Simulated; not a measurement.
## Rh wire along [100], 9 atoms a period: bands by functional and under strain

What gap, if any, does the Rh wire along [100], 9 atoms a period have, and how does it change with the functional and under strain?

Main program and level: unnamed code; DFT PBE, plane waves, PAW; relaxation of a wire's period, in the first sound run; inputs show where later runs differ.

## (1) The structure

The cell holds 9 atoms: 9 Rh. Cell: a = 10.630 Å, b = 10.630 Å, c = 3.830 Å, α = 90.0°, β = 90.0°, γ = 90.0°. Vacuum lies along a and b. The structure's axis is c.

As a file:

```cif
data_structure
_symmetry_space_group_name_H-M 'P 1'
_symmetry_Int_Tables_number 1
_cell_length_a 10.6300
_cell_length_b 10.6300
_cell_length_c 3.8300
_cell_angle_alpha 90.000
_cell_angle_beta 90.000
_cell_angle_gamma 90.000
_cell_volume 432.78
loop_
_atom_site_label
_atom_site_type_symbol
_atom_site_fract_x
_atom_site_fract_y
_atom_site_fract_z
_atom_site_occupancy
Rh1 Rh 0.31985 0.31985 0.00000 1
Rh2 Rh 0.31985 0.68015 0.00000 1
Rh3 Rh 0.50000 0.50000 0.00000 1
Rh4 Rh 0.68015 0.31985 0.00000 1
Rh5 Rh 0.68015 0.68015 0.00000 1
Rh6 Rh 0.31985 0.50000 0.50000 1
Rh7 Rh 0.50000 0.31985 0.50000 1
Rh8 Rh 0.50000 0.68015 0.50000 1
Rh9 Rh 0.68015 0.50000 0.50000 1
```

## (2) The relaxed wire

Band widths follow the bond lengths, so the wire is relaxed first. The atoms and the third cell vector are free; the box across stays fixed as vacuum. Moments are seeded so that a magnetic state can form if it lies lower. A Fermi-Dirac smearing is set since the result may be a metal. The pressure printed is a third of the stress's trace over the whole box, vacuum included; only the stress along the axis is relaxed.

input.yaml reads:

```yaml
crystal:
  lattice:
    - [10.63, 0.0, 0.0]
    - [0.0, 10.63, 0.0]
    - [0.0, 0.0, 3.83]
  atoms:
    - { symbol: Rh, position: [0.319849483, 0.319849483, 0.0], spin: 0.8 }
    - { symbol: Rh, position: [0.319849483, 0.680150517, 0.0], spin: 0.8 }
    - { symbol: Rh, position: [0.5, 0.5, 0.0], spin: 0.8 }
    - { symbol: Rh, position: [0.680150517, 0.319849483, 0.0], spin: 0.8 }
    - { symbol: Rh, position: [0.680150517, 0.680150517, 0.0], spin: 0.8 }
    - { symbol: Rh, position: [0.319849483, 0.5, 0.5], spin: 0.8 }
    - { symbol: Rh, position: [0.5, 0.319849483, 0.5], spin: 0.8 }
    - { symbol: Rh, position: [0.5, 0.680150517, 0.5], spin: 0.8 }
    - { symbol: Rh, position: [0.680150517, 0.5, 0.5], spin: 0.8 }
magnetization:
  spin_polarized: true
kpoints:
  mp_grid: { grid: [1, 1, 21] }
scf:
  occupations: { method: fermi_dirac, width: 0.05 }
hamiltonian:
  xc: pbe
relax:
  cell: { fix: [a, b, alpha, beta, gamma] }
  max_steps: 60
```

Started as:

```sh
$ dft run input.yaml --threads 8 --pin off --max-ram 16384MiB --backend cpu --events-out ev --progress --plain --runs-dir out
```

Numbers of over 12 decimals in the logs are rounded to 6 here.

The log of the run:

```text
Engine: dft, x86_64-unknown-linux-gnu
Pseudopotentials: kind: paw
Pseudopotential: Rh, paw, valence charge 17, recommended cutoff 420 eV (normal), Rh.paw
Functional definition: PBE
  parameter kappa = 0.804
  parameter beta = 0.066725
  exchange = pbe_x(kappa = kappa, mu = beta*pi^2/3)
  correlation = pbe_c(beta = beta)
Crystal: 9 atoms, lattice volume = 432.778 Å³
Basis set: ecut = 420 eV, 8457 PW (Γ), exchange–correlation on 144×144×54 points (8 copies of the dense FFT grid, shifted against one another)
Bands: 97, of which v1, the nominal top of the filled ones, is band 77 counted from 1 (76 counted from 0)
Symmetry: 16 space group operations
Space group: P4/mmm (ITA 123), of the structure as read, at distance tolerance 7.6e-5 Å
Magnetic group: BNS 123.339 (UNI 999), of the structure as read, at distance tolerance 7.6e-5 Å
k-points: 11 of 21
Non-local potential: Rh, projectors of the file, l = 0: 3, l = 1: 2, l = 2: 2, l = 3: 1
PAW form: soft (Blöchl's): semilocal exchange-correlation on the pseudo side does not see the compensation charge
PAW one-centre angular grid: Rh, 590 points (default); XC on 64 Gauss nodes
Initial density: superposition of atomic densities (neutral atoms: chi_scale 0, normalization atom)
Starting moments: Σ|m| = 7.2 μB on 9 of 9 sites
Initial wavefunctions: pseudopotential atomic-orbital guess
Functional: x = pbe(κ = 0.804, μ = 0.219515), c = pbe(β = 0.066725)
SCF iter   1: F=—  HF=-57617.315678 eV  |F-HF|=—  |Δ(HF+E_count)|=         —  Δρ=2.37e-2 (↑2.10e-2 ↓2.37e-2)  dr2=1.55e1  dr2_m=1.99e-1  M=6.382 μB ∫|m|=6.418 μB  β_m=0.30  ethr=3.10e-3  ⟨swp⟩=6.8  Hψ=7921  notcnv=0  defer=21
Mixer restart at iter 1: flushing history
preconditioner: auto → LDOS  [metal: Δε(μ)=0.007 eV  Ē_g=5.266 eV  σ=0.050 eV  W_gap=0.03  n_scr=86 (ndim 8)  ℏωp=16.1 eV  f_vac=0.537  D(μ)=24.07/eV (n_scr^D=226)]
spin=Collinear: LDOS preconditioning applied to the charge; magnetization (m = ρ↑ − ρ↓) channel mixes plain (no charge-response kernel on spin).
SCF iter   2: F=—  HF=-57613.033859 eV  |F-HF|=—  |Δ(HF+E_count)|=    4.28e0  Δρ=1.19e-2 (↑1.04e-2 ↓1.19e-2)  dr2=2.59e0  dr2_m=1.23e-1  M=6.408 μB ∫|m|=6.485 μB  β_m=0.38  ethr=3.10e-3  ⟨swp⟩=2.2  Hψ=3673  notcnv=0  defer=130
SCF iter   3: F=—  HF=-57612.510028 eV  |F-HF|=—  |Δ(HF+E_count)|=   5.24e-1  Δρ=5.80e-3 (↑5.80e-3 ↓5.05e-3)  dr2=2.75e-1  dr2_m=4.54e-2  M=6.411 μB ∫|m|=6.557 μB  β_m=0.58  ethr=1.69e-3  ⟨swp⟩=2.0  Hψ=3625  notcnv=0  defer=130
SCF iter   4: F=—  HF=-57612.561535 eV  |F-HF|=—  |Δ(HF+E_count)|=         —  Δρ=2.24e-3 (↑2.08e-3 ↓2.24e-3)  dr2=1.76e-2  dr2_m=1.49e-2  M=6.338 μB ∫|m|=6.572 μB  β_m=0.58  ethr=1.80e-4  ⟨swp⟩=2.4  Hψ=3462  notcnv=0  defer=131
SCF iter   5: F=—  HF=-57612.567204 eV  |F-HF|=—  |Δ(HF+E_count)|=   5.67e-3  Δρ=1.20e-3 (↑1.07e-3 ↓1.20e-3)  dr2=2.51e-3  dr2_m=4.41e-3  M=6.415 μB ∫|m|=6.668 μB  β_m=0.79  ethr=1.15e-5  ⟨swp⟩=2.3  Hψ=3463  notcnv=0  defer=131
SCF iter   6: F=—  HF=-57612.570060 eV  |F-HF|=—  |Δ(HF+E_count)|=   2.86e-3  Δρ=2.89e-4 (↑2.59e-4 ↓2.89e-4)  dr2=4.03e-4  dr2_m=2.05e-4  M=6.495 μB ∫|m|=6.766 μB  β_m=0.82  ethr=1.64e-6  ⟨swp⟩=2.0  Hψ=3857  notcnv=0  defer=131
SCF iter   7: F=—  HF=-57612.570107 eV  |F-HF|=—  |Δ(HF+E_count)|=   4.65e-5  Δρ=1.69e-4 (↑1.69e-4 ↓1.54e-4)  dr2=1.62e-4  dr2_m=6.77e-5  M=6.531 μB ∫|m|=6.805 μB  β_m=0.78  ethr=2.63e-7  ⟨swp⟩=3.1  Hψ=5065  notcnv=0  defer=131
SCF iter   8: F=—  HF=-57612.570068 eV  |F-HF|=—  |Δ(HF+E_count)|=   3.91e-5  Δρ=8.69e-5 (↑7.96e-5 ↓8.69e-5)  dr2=7.22e-6  dr2_m=2.41e-5  M=6.544 μB ∫|m|=6.818 μB  β_m=0.89  ethr=1.06e-7  ⟨swp⟩=2.0  Hψ=3095  notcnv=0  defer=131
SCF iter   9: F=—  HF=-57612.570031 eV  |F-HF|=—  |Δ(HF+E_count)|=   3.63e-5  Δρ=3.80e-5 (↑3.80e-5 ↓2.54e-5)  dr2=3.44e-6  dr2_m=3.37e-6  M=6.559 μB ∫|m|=6.835 μB  β_m=0.90  ethr=4.72e-9  ⟨swp⟩=3.1  Hψ=4325  notcnv=0  defer=131
SCF iter  10: F=—  HF=-57612.570030 eV  |F-HF|=—  |Δ(HF+E_count)|=   9.83e-7  Δρ=1.19e-5 (↑5.86e-6 ↓1.19e-5)  dr2=3.21e-7  dr2_m=2.19e-7  M=6.565 μB ∫|m|=6.842 μB  β_m=0.95  ethr=2.25e-9  ⟨swp⟩=2.0  Hψ=3314  notcnv=0  defer=131
SCF iter  11: F=—  HF=-57612.570030 eV  |F-HF|=—  |Δ(HF+E_count)|=   2.34e-7  Δρ=4.63e-6 (↑4.63e-6 ↓3.75e-6)  dr2=1.06e-7  dr2_m=5.43e-8  M=6.565 μB ∫|m|=6.842 μB  β_m=0.92  ethr=2.10e-10  ⟨swp⟩=2.5  Hψ=4120  notcnv=0  defer=131
SCF iter  12: F=—  HF=-57612.570030 eV  |F-HF|=—  |Δ(HF+E_count)|=   1.61e-8  Δρ=1.43e-6 (↑9.19e-7 ↓1.43e-6)  dr2=1.19e-8  dr2_m=3.09e-9  M=6.566 μB ∫|m|=6.842 μB  β_m=0.93  ethr=6.92e-11  ⟨swp⟩=2.1  Hψ=3398  notcnv=0  defer=131
SCF iter  13: F=-57612.570030 eV  HF=-57612.570030 eV  |F-HF|=3.16e-9  |Δ(HF+E_count)|=  7.13e-10  Δρ=5.87e-7 (↑5.79e-7 ↓5.87e-7)  dr2=4.30e-9  dr2_m=3.33e-10  M=6.566 μB ∫|m|=6.842 μB  ethr=7.80e-12  ⟨swp⟩=1.8  Hψ=6407  notcnv=0
SCF 1 converged in 13 iterations: F = -57612.570030 eV  dr2 = 4.30e-9
  greatest PAW one-centre occupation: 1.000 electrons in one spin orbital (limit 2), on the Rh atom at site 2 (counted from 0), in its partial waves of l = 0
relax step   1: F+E_penalty+E_count = -57612.57003041 eV  Δ(F+E_penalty+E_count) = +0.000e0 eV  max|allowed force component| = 9.520e-1 eV/Å  Δτ_max = 0.0000 Å  P = -4.686 GPa  Ω = 432.778 Å³  fix = [a, b, alpha, beta, gamma]  reactions: a -3.488, b -3.488 GPa  (13 SCF iters, dr2 threshold 1.00e-7 eV, accepted)
Crystal: 9 atoms, lattice volume = 411.691 Å³
Basis set: ecut = 420 eV, 8033 PW (Γ), exchange–correlation on 144×144×54 points (8 copies of the dense FFT grid, shifted against one another)
Initial density: handed on by an earlier stage of this run
Starting moments: Σ|m| = 7.2 μB on 9 of 9 sites; this step starts from the density that it was given
Initial wavefunctions: those handed on with the density
iter 1 solved again at ethr=3.10e-4 eV; its pass at ethr=3.10e-3 eV (dr2=4.74e-1 eV) is discarded
SCF iter   1: F=—  HF=-57613.667114 eV  |F-HF|=—  |Δ(HF+E_count)|=         —  Δρ=1.98e-2 (↑1.98e-2 ↓1.61e-2)  dr2=4.76e-1  dr2_m=1.08e0  M=2.668 μB ∫|m|=2.993 μB  β_m=0.30  ethr=3.10e-4  ⟨swp⟩=3.4  Hψ=10528  notcnv=0
preconditioner: auto → LDOS  [metal: Δε(μ)=0.002 eV  Ē_g=5.355 eV  σ=0.050 eV  W_gap=0.01  n_scr=86 (ndim 8)  ℏωp=16.5 eV  f_vac=0.570  D(μ)=21.10/eV (n_scr^D=210)]
spin=Collinear: LDOS preconditioning applied to the charge; magnetization (m = ρ↑ − ρ↓) channel mixes plain (no charge-response kernel on spin).
SCF iter   2: F=—  HF=-57613.571737 eV  |F-HF|=—  |Δ(HF+E_count)|=   9.54e-2  Δρ=1.46e-2 (↑1.46e-2 ↓1.30e-2)  dr2=1.96e-1  dr2_m=6.55e-1  M=2.389 μB ∫|m|=2.663 μB  β_m=0.65  ethr=3.10e-4  ⟨swp⟩=2.5  Hψ=3148  notcnv=0
[...]
relax step  15: F+E_penalty+E_count = -57616.52192052 eV  Δ(F+E_penalty+E_count) = -1.772e-4 eV  max|allowed force component| = 2.279e-3 eV/Å  Δτ_max = 0.0006 Å  P = -0.179 GPa  Ω = 297.295 Å³  energy of the carried Pulay correction = +2.750e-2 eV  fix = [a, b, alpha, beta, gamma]  reactions: a -0.264, b -0.264 GPa  (7 SCF iters, dr2 threshold 5.99e-8 eV, accepted)
Basis set: ecut = 420 eV, 5861 PW (Γ), exchange–correlation on 144×144×36 points (8 copies of the dense FFT grid, shifted against one another)
Initial wavefunctions: pseudopotential atomic-orbital guess (no wavefunctions were taken with the density)
iter 1 solved again at ethr=6.49e-7 eV; its pass at ethr=3.10e-3 eV (dr2=9.92e-4 eV) is discarded
SCF iter   1: F=—  HF=-57616.504840 eV  |F-HF|=—  |Δ(HF+E_count)|=         —  Δρ=2.59e-4 (↑2.59e-4 ↓2.59e-4)  dr2=2.07e-4  dr2_m=3.46e-11  M=0.000 μB ∫|m|=0.000 μB  β_m=0.65  ethr=6.49e-7  ⟨swp⟩=4.1  Hψ=15110  notcnv=0
preconditioner: auto → LDOS  [metal: Δε(μ)=0.078 eV  Ē_g=5.876 eV  σ=0.050 eV  W_gap=0.34  n_scr=24 (ndim 8)  ℏωp=19.4 eV  f_vac=0.466  D(μ)=9.57/eV (n_scr^D=50)]
spin=Collinear: LDOS preconditioning applied to the charge; magnetization (m = ρ↑ − ρ↓) channel mixes plain (no charge-response kernel on spin).
SCF iter   2: F=—  HF=-57616.505566 eV  |F-HF|=—  |Δ(HF+E_count)|=   7.26e-4  Δρ=7.81e-5 (↑7.81e-5 ↓7.80e-5)  dr2=1.97e-5  dr2_m=1.74e-11  M=0.000 μB ∫|m|=0.000 μB  β_m=0.48  ethr=1.35e-7  ⟨swp⟩=2.9  Hψ=4109  notcnv=0
SCF iter   3: F=—  HF=-57616.505581 eV  |F-HF|=—  |Δ(HF+E_count)|=   1.51e-5  Δρ=4.06e-5 (↑4.06e-5 ↓4.06e-5)  dr2=3.10e-6  dr2_m=9.64e-12  M=0.000 μB ∫|m|=0.000 μB  β_m=0.56  ethr=1.28e-8  ⟨swp⟩=2.0  Hψ=3020  notcnv=0
SCF iter   4: F=—  HF=-57616.505589 eV  |F-HF|=—  |Δ(HF+E_count)|=   8.22e-6  Δρ=1.84e-5 (↑1.84e-5 ↓1.84e-5)  dr2=1.74e-6  dr2_m=3.41e-12  M=0.000 μB ∫|m|=0.000 μB  β_m=0.54  ethr=2.03e-9  ⟨swp⟩=2.0  Hψ=3048  notcnv=0
SCF iter   5: F=—  HF=-57616.505591 eV  |F-HF|=—  |Δ(HF+E_count)|=   1.84e-6  Δρ=4.82e-6 (↑4.82e-6 ↓4.82e-6)  dr2=7.07e-8  dr2_m=1.16e-12  M=0.000 μB ∫|m|=0.000 μB  β_m=0.63  ethr=1.14e-9  ⟨swp⟩=2.0  Hψ=2894  notcnv=0
SCF iter   6: F=—  HF=-57616.505592 eV  |F-HF|=—  |Δ(HF+E_count)|=   2.69e-7  Δρ=1.19e-6 (↑1.19e-6 ↓1.19e-6)  dr2=7.95e-9  dr2_m=2.21e-13  M=0.000 μB ∫|m|=0.000 μB  β_m=0.72  ethr=4.62e-11  ⟨swp⟩=2.8  Hψ=4240  notcnv=0
SCF iter   7: F=—  HF=-57616.505592 eV  |F-HF|=—  |Δ(HF+E_count)|=   5.83e-8  Δρ=2.66e-7 (↑2.65e-7 ↓2.66e-7)  dr2=9.82e-10  dr2_m=3.99e-14  M=0.000 μB ∫|m|=0.000 μB  β_m=0.70  ethr=5.20e-12  ⟨swp⟩=2.6  Hψ=3182  notcnv=0
SCF iter   8: F=—  HF=-57616.505592 eV  |F-HF|=—  |Δ(HF+E_count)|=  5.89e-10  Δρ=9.98e-8 (↑9.95e-8 ↓9.98e-8)  dr2=1.25e-10  dr2_m=8.97e-15  M=0.000 μB ∫|m|=0.000 μB  β_m=0.71  ethr=1.00e-12  ⟨swp⟩=2.2  Hψ=3104  notcnv=0
SCF iter   9: F=—  HF=-57616.505592 eV  |F-HF|=—  |Δ(HF+E_count)|=  9.46e-11  Δρ=3.39e-8 (↑3.36e-8 ↓3.39e-8)  dr2=2.67e-11  dr2_m=2.04e-15  M=0.000 μB ∫|m|=0.000 μB  β_m=0.77  ethr=1.00e-12  ⟨swp⟩=1.3  Hψ=2141  notcnv=0
SCF iter  10: F=-57616.505592 eV  HF=-57616.505592 eV  |F-HF|=1.46e-11  |Δ(HF+E_count)|=    0.00e0  Δρ=1.15e-8 (↑1.14e-8 ↓1.15e-8)  dr2=2.85e-12  dr2_m=1.27e-16  M=0.000 μB ∫|m|=0.000 μB  ethr=1.00e-12  ⟨swp⟩=2.6  Hψ=6252  notcnv=0
the starting moments were not kept: the SCF closed with an absolute magnetisation of 5.6e-8 μB, where they sum to 7.2 μB in size (9 sites). That is at most 0.1 of that sum. Measured as dr2_m measures the in/out step, that magnetisation stands 2.9e-16 eV from none, at or under the dr2_threshold of 9.0e-11 eV: it is no larger than a step whose dr2_m would equal this threshold.
SCF 16 converged in 10 iterations: F = -57616.505592 eV  dr2 = 2.85e-12
relax step  16: F+E_penalty+E_count = -57616.50559152 eV  Δ(F+E_penalty+E_count) = +1.633e-2 eV  max|allowed force component| = 3.448e-3 eV/Å  Δτ_max = 0.0000 Å  P = -0.179 GPa  Ω = 297.295 Å³  fix = [a, b, alpha, beta, gamma]  reactions: a -0.258, b -0.258 GPa  stress off target by 1.93e-2 GPa on what of the cell is left free  SCF on the basis re-selected at this cell (its energy is not comparable with the rows above)  (10 SCF iters)
basis re-selected at this cell: Δ(F+E_penalty+E_count) = +1.633e-2 eV, ΔP = +0.001 GPa vs the last step (what re-selecting the basis moved, of the pressure what is left beyond the Pulay correction that the steps carried, after the strain that the cell walked since its last selection, with what the two solves' SCF thresholds leave and, on support functions, any second-order correction that the steps lacked; it is no measure of the basis error at this ecutwfc). The dense FFT grid was sized anew with the basis: this SCF ran on 72×72×18 points, the steps before it on 72×72×27, so part of this shift can come from that change (see relax.cell in the input reference). [rest of the remark cut]
SCF converged after 10 iterations
Magnetization: 0.0000 μB (76.5000 up, 76.5000 down)
Absolute magnetization: 0.0000 μB (∫|ρ↑−ρ↓|, with the PAW one-centre terms)
Spin contamination: 0.0000 ħ² per cell (⟨S²⟩ above its minimum at these occupations)
Per-site moments (μB) at R_I (Å): [(-2.4966877872177787e-9, 1.069844), (-2.4966876847880816e-9, 1.069844), (1.5550923068241967e-8, 1.079625), (-2.4966876709033856e-9, 1.069844), (-2.496687717874532e-9, 1.069844), (2.0266861424445097e-9, 1.069844), (2.0266862419886154e-9, 1.069844), (2.026686479783722e-9, 1.069844), (2.026686192335849e-9, 1.069844)]
Free energy (F): -57616.505592 eV
Harris-Foulkes:  -57616.505592 eV  (|F-HF|=1.46e-11)
Internal energy: -57616.424615 eV  (E = F + TS)
E sigma→0 (E₀):  -57616.465103 eV
Entropy (-TS):   -0.080977 eV (-8.997 meV/atom)
Fermi energy:    6.610352 eV
--- Per-component energies (eV) ---
  E_band       = -3102.031813
  E_kinetic    = 5154.107240
  E_local      = -60467.849148  (includes V_loc(G=0)·N_el)
  E_nonlocal   = 3211.260154
  E_hartree    = 26971.303201
  E_xc         = -1984.973026
  E_vxc        = -2489.918886  (∫ρ·V_xc dr)
  E_paw        = -32290.034442  (= ΣΔE_a)
  E_vpaw       = -2452.245094  (= ΣTr[D̂ρ^β])
  E_aug_tail   = 0.007866  (compensation charges beyond the density's cutoff)
  E_ewald      = 1789.753541
  E_smearing   = -0.080977  (= −TS)
  E_closure    = -0.000000  (closes the sum)
  Σ components = -57616.505592   (vs F -57616.505592, Δ=0.00e0)
--- Forces (eV/Å), atoms counted from 1 ---
  atom   1  Rh    -0.00045741    -0.00045741     0.00000000
  atom   2  Rh    -0.00045741     0.00045741     0.00000000
  atom   3  Rh     0.00000000     0.00000000     0.00000000
  atom   4  Rh     0.00045741    -0.00045741     0.00000000
  atom   5  Rh     0.00045741     0.00045741     0.00000000
  atom   6  Rh    -0.00344812     0.00000000     0.00000000
  atom   7  Rh     0.00000000    -0.00344812     0.00000000
  atom   8  Rh     0.00000000     0.00344812     0.00000000
  atom   9  Rh     0.00344812     0.00000000     0.00000000
  max |Σ_I F_I| component: 8.67e-19 eV/Å
--- Stress (GPa, compression-positive) ---
       -0.258409       0.000000       0.000000
        0.000000      -0.258409       0.000000
        0.000000       0.000000      -0.019319
  P = ⅓ Tr σ = -0.1787 GPa (-1.787 kbar)
--- Relaxed structure (15 steps of the walk, 14 accepted, 1 SCFs on fresh bases) ---
  F+E_penalty+E_count = -57616.50559152 eV   max|allowed force component| = 3.448e-3 eV/Å   (the final SCF, on the basis selected at the relaxed cell)
  cell:  # Å, volume = 297.2953 Å³
    - [10.63, 0.0, 0.0]
    - [0.0, 10.63, 0.0]
    - [0.0, 0.0, 2.631004]
  atoms:
    - { symbol: Rh, position: [0.289746, 0.289746, 0.0] }
    - { symbol: Rh, position: [0.289746, 0.710254, 0.0] }
    - { symbol: Rh, position: [0.5, 0.5, 0.0] }
    - { symbol: Rh, position: [0.710254, 0.289746, 0.0] }
    - { symbol: Rh, position: [0.710254, 0.710254, 0.0] }
    - { symbol: Rh, position: [0.287145, 0.5, 0.5] }
    - { symbol: Rh, position: [0.5, 0.287145, 0.5] }
    - { symbol: Rh, position: [0.5, 0.712855, 0.5] }
    - { symbol: Rh, position: [0.712855, 0.5, 0.5] }
```

Elapsed: 2.2 min, on 8 threads of Intel Xeon Platinum 8488C (Sapphire Rapids), shared host; peak memory 2.2 GiB; 16 min of CPU time.

Relaxation path:

| step | energy less that of the first step (eV) | largest force component (eV/Å) | pressure (GPa) | volume (Å³) |
| --- | --- | --- | --- | --- |
| 1 | 0.0000 | 0.9520 | -4.69 | 432.78 |
| 2 | -0.9993 | 0.8425 | 1.07 | 411.69 |
| 3 | -1.2337 | 0.1784 | 0.35 | 396.98 |
| 4 | -1.2555 | 0.2610 | 0.15 | 388.81 |
| 5 | -1.2659 | 0.0743 | 0.05 | 387.73 |
| 6 | -1.2681 | 0.0143 | -0.02 | 386.16 |
| 7 | -1.2696 | 0.0134 | -0.01 | 384.27 |
| 8 | -1.3231 | 0.1143 | 0.01 | 368.59 |
| 9 | -1.7667 | 0.4346 | -0.02 | 346.95 |
| 10 | -2.7355 | 0.6016 | -0.37 | 326.21 |
| 11 | -3.7616 | 0.4838 | 0.15 | 305.12 |
| 12 | -3.6943 | 0.5831 | -2.06 | 291.08 |
| 13 | -3.9495 | 0.0928 | 0.09 | 296.51 |
| 14 | -3.9517 | 0.0109 | -0.26 | 297.49 |
| 15 | -3.9519 | 0.0023 | -0.18 | 297.30 |
| 16* | -3.9356 | 0.0034 | -0.18 | 297.30 |

Relaxation steps marked * repeat the geometry before them on a plane-wave basis chosen anew for their cell, so energy and pressure can jump there. Relaxation step 12 was tried and not accepted.

The run keeps the 16 symmetry operations that it works with, so distortions that break them were not tested.

| cell as run | before | after | change |
| --- | --- | --- | --- |
| c (Å) | 3.830 | 2.631 | -31.3 % |

The atoms that moved most (Å, along periodic axes as changes of fractional coordinates times the final cell, across vacuum about the mean position):

| atom | dx | dy | dz | length |
| --- | --- | --- | --- | --- |
| Rh5 | 0.320 | 0.320 | 0.000 | 0.453 |
| Rh2 | -0.320 | 0.320 | 0.000 | 0.453 |
| Rh4 | 0.320 | -0.320 | 0.000 | 0.453 |
| Rh1 | -0.320 | -0.320 | 0.000 | 0.453 |
| Rh8 | 0.000 | 0.348 | 0.000 | 0.348 |
| Rh9 | 0.348 | 0.000 | 0.000 | 0.348 |
| Rh7 | 0.000 | -0.348 | 0.000 | 0.348 |
| Rh6 | -0.348 | 0.000 | 0.000 | 0.348 |

This step gave:

```
energy at zero smearing    : -57616.4651 eV
cell length along the wire : 2.631 Å
```

The cell's length comes to 2.631 Å with no moment. That is -31 % against the start, more than a small adjustment. 9 contacts a cell pass between under 1.1 and over 1.27 times the sum of covalent radii, so the wire has rearranged from the shape that names it.

[end of part 1 of 3]

[Logs are printed without paths, hosts, clocks, repeated set-up lines and the standing remarks that a program may print on its own settings, such as how far it seeks lower states.]

[Hosts, paths, dates, database ids (printed as entryN), source tags and the programs' standing remarks are cut or masked in the printed files.]
